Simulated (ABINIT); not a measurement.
# Calculated records

Some values are withheld and marked by numbers in brackets.

### HfCdS3 (Pm-3m): zone-centre phonons

It takes space group Pm-3m (No. 221, cubic). Conventional cell: a = 4.952 Å, b = 4.952 Å, c = 4.952 Å, α = 90.00°, β = 90.00°, γ = 90.00°. Cd has 12 S at 3.50 Å nearest. Nearest to Hf lie 6 S at 2.48 Å. Nearest to S lie 2 Hf at 2.48 Å. Farther neighbours and most contacts between anions are not listed.

```
Cd Hf S
1.0
     4.95177    0.00000    0.00000
     0.00000    4.95177    0.00000
     0.00000    0.00000    4.95177
Cd Hf S
1 1 3
Direct
  0.00000 0.00000 0.00000
  0.50000 0.50000 0.50000
  0.50000 0.50000 0.00000
  0.50000 0.00000 0.50000
  0.00000 0.50000 0.50000
```

- method: DFT PBE, scalar-relativistic, plane waves, SPMS norm-conserving pseudopotentials
- program: ABINIT 10.8.3
- settings of one run: cutoff 30 Ha, 6×6×6 k-mesh, nonlocal form spherical harmonics, methfessel-paxton occupations, smearing width 0.01 Ha, q point (0, 0, 0), tolvrs 1.00e-10
- notes: The structure was built from a prototype and need not be the compound’s stable phase. Spin-orbit coupling is left out, which can matter for the heavy elements here. In a metal the frequencies hang on the k mesh and the smearing, most of all near Kohn anomalies.
- space group after relaxation: Pm-3m
- volume per atom: 24.3 Å³
- highest optical zone-centre mode (no LO-TO term): 333.5 cm⁻¹
- lowest optical zone-centre mode: [1]
- imaginary optical modes at the zone centre (no q mesh in this session): yes

Fill in the bracketed values.

[1] lowest optical zone-centre mode (HfCdS3): -131.3 cm⁻¹. At the PBE level the optical modes of HfCdS3 (Pm-3m) at the zone centre run from 131i to 334 cm⁻¹, so the structure is a saddle point, with 9 modes beyond 10i cm⁻¹ there.

Wall times in the study that this comes from, which may hold more runs than are used here (ABINIT, PBE, HfCdS3, 5 atoms), on shared hosts:

| run | k-mesh | cutoff | hardware | runs | wall time |
| --- | --- | --- | --- | --- | --- |
| single point | 4×4×4 | 30 Ha | 4 MPI ranks of Arm Neoverse N1 | 1 | 45 s |
| relax cell and atoms | 4×4×4 | 31 Ha | 4 MPI ranks of Arm Neoverse N1 | 1 | 3.9 min |
| relax cell and atoms | 6×6×6 | 38 Ha | 4 MPI ranks of Arm Neoverse N1 | 1 | 8.5 min |
| single point | 6×6×6 | 30 Ha | 4 MPI ranks of Arm Neoverse N1 | 1 | 1.7 min |
| zone-centre linear response | 6×6×6 | 30 Ha | 4 MPI ranks of Arm Neoverse N1 | 1 | 14 min |
| zone-centre analysis | 6×6×6 | 30 Ha | 1 thread of Arm Neoverse N1 | 2 | 0.54 s each |

Each time is that of one step. Some steps read the files of earlier runs, which need not all be listed here.

[Host names and launcher messages were left out of these logs when they were recorded.]

[Logs are printed without paths, hosts, clocks, repeated set-up lines and the standing remarks that a program may print on its own settings, such as how far it seeks lower states.]

[Hosts, paths, dates, database ids (printed as entryN), source tags and the programs' standing remarks are cut or masked in the printed files.]
